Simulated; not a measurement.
## GaAs wire along [110], 6 atoms a period, H-terminated: bands under strain

Aim: is the GaAs wire along [110], 6 atoms a period, H-terminated a metal or a semiconductor?

Program: an electronic-structure code. Level of theory: DFT PBE, plane waves, PAW; relaxation of a wire's period, in the first sound run; inputs show where later runs differ. Results are calculated unless marked as measured.

### Step 1. The structure

The cell holds 14 atoms: 3 As, 8 H and 3 Ga. Cell: a = 12.920 Å, b = 13.446 Å, c = 4.066 Å, α = 90.0°, β = 90.0°, γ = 90.0°. Vacuum lies along a and b. The structure's axis is c.

### Step 2. The relaxed wire

Band widths follow the bond lengths, so the wire is relaxed first. The atoms and the third cell vector are free; the box across stays fixed as vacuum. A Fermi-Dirac smearing is set since the result may be a metal. The pressure printed is a third of the stress's trace over the whole box, vacuum included; only the stress along the axis is relaxed.

The input, input.yaml:

```yaml
crystal:
  lattice:
    - [12.92, 0.0, 0.0]
    - [0.0, 13.446, 0.0]
    - [0.0, 0.0, 4.0658639918]
  atoms:
    - { symbol: As, position: [0.445024259, 0.348807422, 0.0] }
    - { symbol: H, position: [0.514288417, 0.254685029, 0.0] }
    - { symbol: Ga, position: [0.556285869, 0.499999747, 0.0] }
    - { symbol: H, position: [0.263157895, 0.252863305, 0.5] }
    - { symbol: H, position: [0.263157895, 0.444751539, 0.5] }
    - { symbol: H, position: [0.263157895, 0.747136188, 0.5] }
    - { symbol: H, position: [0.263157895, 0.555247954, 0.5] }
    - { symbol: Ga, position: [0.333762649, 0.348807422, 0.5] }
    - { symbol: Ga, position: [0.333762649, 0.651192071, 0.5] }
    - { symbol: As, position: [0.667547479, 0.499999747, 0.5] }
    - { symbol: H, position: [0.736811636, 0.405877353, 0.5] }
    - { symbol: H, position: [0.736811636, 0.59412214, 0.5] }
    - { symbol: As, position: [0.445024259, 0.651192071, 0.0] }
    - { symbol: H, position: [0.514288417, 0.745314465, 0.0] }
kpoints:
  mp_grid: { grid: [1, 1, 20] }
scf:
  occupations: { method: fermi_dirac, width: 0.05 }
hamiltonian:
  xc: pbe
relax:
  cell: { fix: [a, b, alpha, beta, gamma] }
  max_steps: 45
  f_tol: 0.03
```

Launch:

```
> dft run input.yaml --threads 4 --pin off --max-ram 16384MiB --backend cpu --events-out ev --progress --plain --runs-dir out
```

Numbers of over 12 decimals in the logs are rounded to 6 here.

The log of the run:

```text
Engine: dft, x86_64-unknown-linux-gnu
Pseudopotentials: kind: paw
Pseudopotential: As, paw, valence charge 15, recommended cutoff 420 eV (normal), As.paw
Pseudopotential: H, paw, valence charge 1, recommended cutoff 420 eV (normal), H.paw
Pseudopotential: Ga, paw, valence charge 13, recommended cutoff 420 eV (normal), Ga.paw
Functional definition: PBE
  parameter kappa = 0.804
  parameter beta = 0.066725
  exchange = pbe_x(kappa = kappa, mu = beta*pi^2/3)
  correlation = pbe_c(beta = beta)
Crystal: 14 atoms, lattice volume = 706.331 Å³
Basis set: ecut = 420 eV, 13839 PW (Γ), exchange–correlation on 180×180×60 points (8 copies of the dense FFT grid, shifted against one another)
Bands: 60, of which v1, the nominal top of the filled ones, is band 46 counted from 1 (45 counted from 0)
Symmetry: 4 space group operations
Space group: Pmm2 (ITA 25), of the structure as read, at distance tolerance 8.9e-5 Å
k-points: 11 of 20
Non-local potential: As, projectors of the file, l = 0: 2, l = 1: 2, l = 2: 3, l = 3: 1
Non-local potential: H, projectors of the file, l = 0: 2, l = 1: 1
Non-local potential: Ga, projectors of the file, l = 0: 2, l = 1: 2, l = 2: 3, l = 3: 1
PAW form: soft (Blöchl's): semilocal exchange-correlation on the pseudo side does not see the compensation charge
PAW one-centre angular grid: As, 590 points (default); XC on 64 Gauss nodes
PAW one-centre angular grid: H, 110 points (default); XC on 64 Gauss nodes
PAW one-centre angular grid: Ga, 590 points (default); XC on 64 Gauss nodes
Initial density: superposition of atomic densities (neutral atoms: chi_scale 0, normalization atom), corrected by the library's trained network
Initial wavefunctions: pseudopotential atomic-orbital guess
Functional: x = pbe(κ = 0.804, μ = 0.219515), c = pbe(β = 0.066725)
SCF iter   1: F=—  HF=-26043.109051 eV  |F-HF|=—  |Δ(HF+E_count)|=         —  Δρ=3.35e-3  dr2=4.97e-1  ethr=1.77e-3  ⟨swp⟩=7.2  Hψ=2787  notcnv=0  defer=5
preconditioner: auto → Resta (q_TF=auto, 1.942 Å⁻¹)  ε∞=1.6  [insulator: Δε(μ)=2.632 eV  Ē_g=13.681 eV  σ=0.050 eV  W_gap=1.00  n_scr=92 (ndim 8)  ℏωp=11.0 eV  f_vac=0.664  D(μ)=0.00/eV (n_scr^D=0)  ε∞_Penn≈1.6  vacuum switching on, ρ_ref=1.4e-2 e/Å³]
SCF iter   2: F=—  HF=-26042.971239 eV  |F-HF|=—  |Δ(HF+E_count)|=   1.38e-1  Δρ=1.85e-3  dr2=6.46e-2  ethr=5.41e-4  ⟨swp⟩=3.3  Hψ=982  notcnv=0  defer=98
SCF iter   3: F=—  HF=-26042.959622 eV  |F-HF|=—  |Δ(HF+E_count)|=   1.16e-2  Δρ=7.36e-4  dr2=6.13e-3  ethr=7.02e-5  ⟨swp⟩=3.0  Hψ=919  notcnv=0  defer=98
SCF iter   4: F=—  HF=-26042.960403 eV  |F-HF|=—  |Δ(HF+E_count)|=   7.81e-4  Δρ=2.60e-4  dr2=6.71e-4  ethr=6.67e-6  ⟨swp⟩=2.1  Hψ=928  notcnv=0  defer=98
SCF iter   5: F=—  HF=-26042.960645 eV  |F-HF|=—  |Δ(HF+E_count)|=   2.42e-4  Δρ=9.12e-5  dr2=6.70e-5  ethr=7.30e-7  ⟨swp⟩=2.0  Hψ=903  notcnv=0  defer=98
SCF iter   6: F=—  HF=-26042.960674 eV  |F-HF|=—  |Δ(HF+E_count)|=   2.86e-5  Δρ=2.79e-5  dr2=5.02e-6  ethr=7.28e-8  ⟨swp⟩=2.0  Hψ=928  notcnv=0  defer=98
SCF iter   7: F=—  HF=-26042.960679 eV  |F-HF|=—  |Δ(HF+E_count)|=   4.63e-6  Δρ=7.88e-6  dr2=5.10e-7  ethr=5.46e-9  ⟨swp⟩=2.0  Hψ=913  notcnv=0  defer=98
SCF iter   8: F=-26042.960679 eV  HF=-26042.960679 eV  |F-HF|=3.17e-10  |Δ(HF+E_count)|=   5.04e-7  Δρ=3.36e-6  dr2=8.30e-8  ethr=1.09e-10  ⟨swp⟩=5.0  Hψ=2123  notcnv=0
SCF 1 converged in 8 iterations: F = -26042.960679 eV  dr2 = 8.30e-8
  greatest PAW one-centre occupation: 0.999 electrons in one spin orbital (limit 2), on the As atom at site 9 (counted from 0), in its partial waves of l = 2
relax step   1: F+E_penalty+E_count = -26042.96067917 eV  Δ(F+E_penalty+E_count) = +0.000e0 eV  max|allowed force component| = 8.872e-1 eV/Å  Δτ_max = 0.0000 Å  P = -0.062 GPa  Ω = 706.331 Å³  fix = [a, b, alpha, beta, gamma]  reactions: a -0.392, b -0.175 GPa  (8 SCF iters, dr2 threshold 1.00e-7 eV, accepted)
Crystal: 14 atoms, lattice volume = 709.024 Å³
Basis set: ecut = 420 eV, 13879 PW (Γ), exchange–correlation on 180×180×60 points (8 copies of the dense FFT grid, shifted against one another)
Initial density: handed on by an earlier stage of this run
Initial wavefunctions: those handed on with the density
iter 1 solved again at ethr=3.19e-4 eV; its pass at ethr=3.10e-3 eV (dr2=2.94e-1 eV) is discarded
SCF iter   1: F=—  HF=-26043.507037 eV  |F-HF|=—  |Δ(HF+E_count)|=         —  Δρ=8.00e-3  dr2=2.96e-1  ethr=3.19e-4  ⟨swp⟩=2.9  Hψ=2861  notcnv=0
preconditioner: auto → Resta (q_TF=auto, 1.941 Å⁻¹)  ε∞=1.7  [insulator: Δε(μ)=2.181 eV  Ē_g=13.613 eV  σ=0.050 eV  W_gap=1.00  n_scr=92 (ndim 8)  ℏωp=11.0 eV  f_vac=0.665  D(μ)=0.00/eV (n_scr^D=0)  ε∞_Penn≈1.7  vacuum switching on, ρ_ref=1.3e-2 e/Å³]
SCF iter   2: F=—  HF=-26043.443891 eV  |F-HF|=—  |Δ(HF+E_count)|=   6.31e-2  Δρ=3.82e-3  dr2=5.49e-2  ethr=3.19e-4  ⟨swp⟩=3.2  Hψ=1046  notcnv=0
SCF iter   3: F=—  HF=-26043.437961 eV  |F-HF|=—  |Δ(HF+E_count)|=   5.93e-3  Δρ=7.44e-4  dr2=9.88e-3  ethr=5.97e-5  ⟨swp⟩=3.0  Hψ=1094  notcnv=0
SCF iter   4: F=—  HF=-26043.435395 eV  |F-HF|=—  |Δ(HF+E_count)|=   2.57e-3  Δρ=2.35e-4  dr2=3.90e-4  ethr=1.07e-5  ⟨swp⟩=2.0  Hψ=1045  notcnv=0  defer=7
SCF iter   5: F=—  HF=-26043.435413 eV  |F-HF|=—  |Δ(HF+E_count)|=   1.72e-5  Δρ=5.76e-5  dr2=3.30e-5  ethr=4.24e-7  ⟨swp⟩=2.0  Hψ=855  notcnv=0  defer=7
SCF iter   6: F=—  HF=-26043.435414 eV  |F-HF|=—  |Δ(HF+E_count)|=   1.67e-6  Δρ=1.96e-5  dr2=3.16e-6  ethr=3.59e-8  ⟨swp⟩=2.0  Hψ=919  notcnv=0  defer=8
SCF iter   7: F=-26043.435415 eV  HF=-26043.435415 eV  |F-HF|=4.64e-8  |Δ(HF+E_count)|=   1.18e-6  Δρ=6.67e-6  dr2=3.36e-7  ethr=1.52e-9  ⟨swp⟩=4.6  Hψ=2057  notcnv=0
SCF 2 converged in 7 iterations: F = -26043.435415 eV  dr2 = 3.36e-7
relax step   2: F+E_penalty+E_count = -26043.43541546 eV  Δ(F+E_penalty+E_count) = -4.747e-1 eV  max|allowed force component| = 3.359e-1 eV/Å  Δτ_max = 0.1950 Å  P = +0.016 GPa  Ω = 709.024 Å³  energy of the carried Pulay correction = -4.681e-4 eV  fix = [a, b, alpha, beta, gamma]  reactions: a -0.311, b +0.080 GPa  (7 SCF iters, dr2 threshold 1.40e-6 eV, accepted)
Crystal: 14 atoms, lattice volume = 713.471 Å³
Basis set: ecut = 420 eV, 13967 PW (Γ), exchange–correlation on 180×180×60 points (8 copies of the dense FFT grid, shifted against one another)
iter 1 solved again at ethr=1.87e-4 eV; its pass at ethr=3.10e-3 eV (dr2=1.72e-1 eV) is discarded
SCF iter   1: F=—  HF=-26043.638731 eV  |F-HF|=—  |Δ(HF+E_count)|=         —  Δρ=5.66e-3  dr2=1.74e-1  ethr=1.87e-4  ⟨swp⟩=3.5  Hψ=2591  notcnv=0
[...]
relax step   5: F+E_penalty+E_count = -26043.74301306 eV  Δ(F+E_penalty+E_count) = -5.190e-2 eV  max|allowed force component| = 1.359e-1 eV/Å  Δτ_max = 0.2000 Å  P = -0.009 GPa  Ω = 721.855 Å³  energy of the carried Pulay correction = -2.675e-3 eV  fix = [a, b, alpha, beta, gamma]  reactions: a -0.060, b +0.079 GPa  (7 SCF iters, dr2 threshold 7.16e-7 eV, accepted)
relax step   6: F+E_penalty+E_count = -26043.75479838 eV  Δ(F+E_penalty+E_count) = -1.179e-2 eV  max|allowed force component| = 2.140e-1 eV/Å  Δτ_max = 0.1715 Å  P = +0.092 GPa  Ω = 724.686 Å³  energy of the carried Pulay correction = -3.156e-3 eV  fix = [a, b, alpha, beta, gamma]  reactions: a +0.132, b +0.061 GPa  (7 SCF iters, dr2 threshold 1.15e-6 eV, accepted)
relax step   7: F+E_penalty+E_count = -26043.76506364 eV  Δ(F+E_penalty+E_count) = -1.027e-2 eV  max|allowed force component| = 9.783e-2 eV/Å  Δτ_max = 0.0845 Å  P = -0.055 GPa  Ω = 723.933 Å³  energy of the carried Pulay correction = -3.028e-3 eV  fix = [a, b, alpha, beta, gamma]  reactions: a -0.081, b -0.055 GPa  (6 SCF iters, dr2 threshold 1.40e-6 eV, accepted)
relax step   8: F+E_penalty+E_count = -26043.76900879 eV  Δ(F+E_penalty+E_count) = -3.945e-3 eV  max|allowed force component| = 2.113e-2 eV/Å  Δτ_max = 0.0562 Å  P = +0.001 GPa  Ω = 722.372 Å³  energy of the carried Pulay correction = -2.763e-3 eV  fix = [a, b, alpha, beta, gamma]  reactions: a -0.014, b +0.023 GPa  (6 SCF iters, dr2 threshold 5.98e-7 eV, accepted)
relax step   9: F+E_penalty+E_count = -26043.77005185 eV  Δ(F+E_penalty+E_count) = -1.043e-3 eV  max|allowed force component| = 4.696e-2 eV/Å  Δτ_max = 0.0642 Å  P = -0.004 GPa  Ω = 721.839 Å³  energy of the carried Pulay correction = -2.672e-3 eV  fix = [a, b, alpha, beta, gamma]  reactions: a -0.032, b +0.011 GPa  (10 SCF iters, accepted)
relax step  10: F+E_penalty+E_count = -26043.77032429 eV  Δ(F+E_penalty+E_count) = -2.724e-4 eV  max|allowed force component| = 2.834e-2 eV/Å  Δτ_max = 0.0258 Å  P = -0.012 GPa  Ω = 722.035 Å³  energy of the carried Pulay correction = -2.705e-3 eV  fix = [a, b, alpha, beta, gamma]  reactions: a -0.027, b -0.016 GPa  (6 SCF iters, dr2 threshold 1.38e-7 eV, accepted)
Initial wavefunctions: pseudopotential atomic-orbital guess (no wavefunctions were taken with the density)
iter 1 solved again at ethr=5.82e-7 eV; its pass at ethr=3.10e-3 eV (dr2=5.36e-4 eV) is discarded
SCF iter   1: F=—  HF=-26043.760410 eV  |F-HF|=—  |Δ(HF+E_count)|=         —  Δρ=1.62e-4  dr2=5.20e-6  ethr=5.82e-7  ⟨swp⟩=3.5  Hψ=4469  notcnv=0
preconditioner: auto → Resta (q_TF=auto, 1.935 Å⁻¹)  ε∞=1.6  [insulator: Δε(μ)=2.327 eV  Ē_g=13.744 eV  σ=0.050 eV  W_gap=1.00  n_scr=92 (ndim 8)  ℏωp=10.9 eV  f_vac=0.661  D(μ)=0.00/eV (n_scr^D=0)  ε∞_Penn≈1.6  vacuum switching on, ρ_ref=1.4e-2 e/Å³]
SCF iter   2: F=—  HF=-26043.769243 eV  |F-HF|=—  |Δ(HF+E_count)|=   8.83e-3  Δρ=8.17e-5  dr2=1.64e-6  ethr=5.65e-9  ⟨swp⟩=3.0  Hψ=1192  notcnv=0
SCF iter   3: F=—  HF=-26043.773059 eV  |F-HF|=—  |Δ(HF+E_count)|=   3.82e-3  Δρ=2.12e-5  dr2=3.90e-7  ethr=1.78e-9  ⟨swp⟩=3.0  Hψ=1219  notcnv=0
SCF iter   4: F=—  HF=-26043.773498 eV  |F-HF|=—  |Δ(HF+E_count)|=   4.39e-4  Δρ=1.85e-6  dr2=2.58e-8  ethr=4.24e-10  ⟨swp⟩=3.0  Hψ=1170  notcnv=0
SCF iter   5: F=—  HF=-26043.773501 eV  |F-HF|=—  |Δ(HF+E_count)|=   3.13e-6  Δρ=8.07e-7  dr2=3.40e-9  ethr=2.80e-11  ⟨swp⟩=2.0  Hψ=1001  notcnv=0
SCF iter   6: F=—  HF=-26043.773503 eV  |F-HF|=—  |Δ(HF+E_count)|=   1.30e-6  Δρ=2.57e-7  dr2=5.25e-10  ethr=3.69e-12  ⟨swp⟩=2.5  Hψ=1017  notcnv=0
SCF iter   7: F=-26043.773503 eV  HF=-26043.773503 eV  |F-HF|=4.44e-10  |Δ(HF+E_count)|=   6.43e-8  Δρ=5.98e-8  dr2=2.88e-11  ethr=1.00e-12  ⟨swp⟩=5.0  Hψ=2365  notcnv=0
SCF 11 converged in 7 iterations: F = -26043.773503 eV  dr2 = 2.88e-11
relax step  11: F+E_penalty+E_count = -26043.77350276 eV  Δ(F+E_penalty+E_count) = -3.178e-3 eV  max|allowed force component| = 2.860e-2 eV/Å  Δτ_max = 0.0000 Å  P = -0.008 GPa  Ω = 722.035 Å³  fix = [a, b, alpha, beta, gamma]  reactions: a -0.026, b -0.015 GPa  stress off target by 1.68e-2 GPa on what of the cell is left free  SCF on the basis re-selected at this cell (its energy is not comparable with the rows above)  (7 SCF iters)
basis re-selected at this cell: Δ(F+E_penalty+E_count) = -3.178e-3 eV, ΔP = +0.003 GPa vs the last step (what re-selecting the basis moved, of the pressure what is left beyond the Pulay correction that the steps carried, after the strain that the cell walked since its last selection, with what the two solves' SCF thresholds leave and, on support functions, any second-order correction that the steps lacked; it is no m [...]
SCF converged after 7 iterations
Free energy (F): -26043.773503 eV
Harris-Foulkes:  -26043.773503 eV  (|F-HF|=4.44e-10)
Internal energy: -26043.773503 eV  (E = F + TS)
E sigma→0 (E₀):  -26043.773503 eV
Fermi energy:    -1.816807 eV
--- Per-component energies (eV) ---
  E_band       = -1852.904080
  E_kinetic    = 757.201803
  E_local      = -35230.291023  (includes V_loc(G=0)·N_el)
  E_nonlocal   = -725.923985
  E_hartree    = 17192.928931
  E_xc         = -511.832856
  E_vxc        = -497.584685  (∫ρ·V_xc dr)
  E_paw        = -11476.052998  (= ΣΔE_a)
  E_vpaw       = -542.154154  (= ΣTr[D̂ρ^β])
  E_aug_tail   = -0.009782  (compensation charges beyond the density's cutoff)
  E_ewald      = 3950.206406
  E_smearing   = -0.000000  (= −TS)
  E_closure    = -0.000000  (closes the sum)
  Σ components = -26043.773503   (vs F -26043.773503, Δ=0.00e0)
--- Forces (eV/Å), atoms counted from 1 ---
  atom   1  As    -0.00819054    -0.01274393     0.00000000
  atom   2  H      0.00094782     0.00428438    -0.00000000
  atom   3  Ga     0.01002248     0.00000000    -0.00000000
  atom   4  H      0.00391517     0.02860244    -0.00000000
  atom   5  H      0.01226919    -0.01431065    -0.00000000
  atom   6  H      0.00391517    -0.02860244     0.00000000
  atom   7  H      0.01226919     0.01431065    -0.00000000
  atom   8  Ga    -0.01403777    -0.01123433     0.00000000
  atom   9  Ga    -0.01403777     0.01123433     0.00000000
  atom  10  As     0.00161489     0.00000000    -0.00000000
  atom  11  H     -0.00072342     0.00150955     0.00000000
  atom  12  H     -0.00072342    -0.00150955     0.00000000
  atom  13  As    -0.00819054     0.01274393     0.00000000
  atom  14  H      0.00094782    -0.00428438     0.00000000
  max |Σ_I F_I| component: 1.75e-6 eV/Å
--- Stress (GPa, compression-positive) ---
       -0.025907      -0.000000       0.000000
       -0.000000      -0.015349       0.000000
        0.000000       0.000000       0.016850
  P = ⅓ Tr σ = -0.0081 GPa (-0.081 kbar)
--- Relaxed structure (10 steps of the walk, 10 accepted, 1 SCFs on fresh bases) ---
  F+E_penalty+E_count = -26043.77350276 eV   max|allowed force component| = 2.860e-2 eV/Å   (the final SCF, on the basis selected at the relaxed cell)
  cell:  # Å, volume = 722.0347 Å³
    - [12.92, 0, 0]
    - [0, 13.446, 0]
    - [0, 0, 4.156257]
  atoms:
    - { symbol: As, position: [0.437262, 0.343529, 1.3692682546432027e-18] }
    - { symbol: H, position: [0.528743, 0.271995, -2.549712265346794e-18] }
    - { symbol: Ga, position: [0.531783, 0.5, 4.322218848903763e-18] }
    - { symbol: H, position: [0.319069, 0.190870, 0.5] }
    - { symbol: H, position: [0.243936, 0.385094, 0.5] }
    - { symbol: H, position: [0.319069, 0.809130, 0.5] }
    - { symbol: H, position: [0.243936, 0.614906, 0.5] }
    - { symbol: Ga, position: [0.332709, 0.306378, 0.5] }
    - { symbol: Ga, position: [0.332709, 0.693622, 0.5] }
    - { symbol: As, position: [0.642120, 0.5, 0.5] }
    - { symbol: H, position: [0.719450, 0.414822, 0.5] }
    - { symbol: H, position: [0.719450, 0.585178, 0.5] }
    - { symbol: As, position: [0.437262, 0.656471, 1.3692682546432014e-18] }
    - { symbol: H, position: [0.528743, 0.728005, -2.5497122653467945e-18] }
```

It took 91 s on 4 threads of Intel Xeon Platinum 8259CL at 2.50GHz (Skylake/Cascade Lake), shared host; peak memory 1.4 GiB; 5.9 min of CPU time.

Step by step:

| step | energy less that of the first step (eV) | largest force component (eV/Å) | pressure (GPa) | volume (Å³) |
| --- | --- | --- | --- | --- |
| 1 | 0.0000 | 0.8872 | -0.06 | 706.33 |
| 2 | -0.4747 | 0.3359 | 0.02 | 709.02 |
| 3 | -0.6375 | 0.1885 | -0.01 | 713.47 |
| 4 | -0.7304 | 0.1070 | 0.01 | 720.68 |
| 5 | -0.7823 | 0.1359 | -0.01 | 721.85 |
| 6 | -0.7941 | 0.2140 | 0.09 | 724.69 |
| 7 | -0.8044 | 0.0978 | -0.06 | 723.93 |
| 8 | -0.8083 | 0.0211 | 0.00 | 722.37 |
| 9 | -0.8094 | 0.0470 | 0.00 | 721.84 |
| 10 | -0.8096 | 0.0283 | -0.01 | 722.03 |
| 11* | -0.8128 | 0.0286 | -0.01 | 722.03 |

Relaxation steps marked * repeat the geometry before them on a plane-wave basis chosen anew for their cell, so energy and pressure can jump there.

The run keeps the 4 symmetry operations that it works with, so distortions that break them were not tested.

| cell as run | before | after | change |
| --- | --- | --- | --- |
| c (Å) | 4.066 | 4.156 | +2.2 % |

The atoms that moved most (Å, along periodic axes as changes of fractional coordinates times the final cell, across vacuum about the mean position):

| atom | dx | dy | dz | length |
| --- | --- | --- | --- | --- |
| H6 | 0.722 | 0.834 | 0.000 | 1.103 |
| H4 | 0.722 | -0.834 | 0.000 | 1.103 |
| H7 | -0.248 | 0.802 | 0.000 | 0.840 |
| H5 | -0.248 | -0.802 | 0.000 | 0.840 |
| Ga9 | -0.014 | 0.571 | 0.000 | 0.571 |
| Ga8 | -0.014 | -0.571 | 0.000 | 0.571 |
| As10 | -0.329 | 0.000 | 0.000 | 0.329 |
| Ga3 | -0.317 | 0.000 | 0.000 | 0.317 |

This step gave:

| Property | Result |
| --- | --- |
| cell length along the wire | 4.156 Å |

The cell's length comes to 4.156 Å with spin left out.

(Continued in part 2 of 3.)

[Logs are printed without paths, hosts, clocks, repeated set-up lines and the standing remarks that a program may print on its own settings, such as how far it seeks lower states.]

[Hosts, paths, dates, database ids (printed as entryN), source tags and the programs' standing remarks are cut or masked in the printed files.]
